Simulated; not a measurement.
# Calculated records

### Forces and charges in random alloy of the monoclinic HfO2 with Si on Hf sites line, x = 0.125 (96 atoms)

The cell holds 96 atoms: 28 Hf, 64 O and 4 Si. Its edges and angles: a = 10.190 Å, b = 10.289 Å, c = 10.547 Å, α = 90.0°, β = 99.6°, γ = 90.0°. It derives from HfO2 (monoclinic HfO2 with Si on Hf sites) and SiO2, repeated 2×2×2. monoclinic HfO2 with Si on Hf sites: 96 atoms, 4 of 32 Hf sites given to Si at random, cell and internal coordinates interpolated linearly between the end members (Vegard's rule); not relaxed, displaced by a Gaussian of 0.02 A. Lattice constants are starting values near those of PBE.

| Item | Value |
| --- | --- |
| method | Kohn-Sham DFT, PBE, PAW (set soft_2), plane waves |
| program | unnamed code |
| settings | cutoff 420 eV, 1×1×1 k-mesh, fixed occupations, threads 4, repeats 1×1×1, PAW set soft 2 |
| cost | 1 run, 21 s in all on 4 threads of Intel Xeon 6975P-C (Granite Rapids), shared host (the runs of this entry) |
| notes | One k-point samples the zone, so gaps and level spacings can miss the band edges. The host structure and its lattice constant were typed by rule, without a check against the phase diagram. Spin–orbit coupling is left out, which matters for the levels of the heavy elements. |
| free energy per atom | -4991.7003 eV/atom |
| density | 9.342 g/cm³ |
| pressure | 3.58 GPa |
| r.m.s. force component | 0.8011 eV/Å |
| spacing of highest filled and lowest empty level | 2.067 eV |
| wall time of the 1 DFT run | 21 s |

The highest filled and lowest empty levels differ by 2.07 eV at Γ alone; the mesh holds the band edges only if they fold onto it, so the gap at this level can be narrower or closed. The geometry was built by rule, was displaced at random and isn't relaxed at this level: its force components are 0.80 eV/Å r.m.s.

[Hosts, paths, dates, database ids (printed as entryN), source tags and the programs' standing remarks are cut or masked in the printed files.]
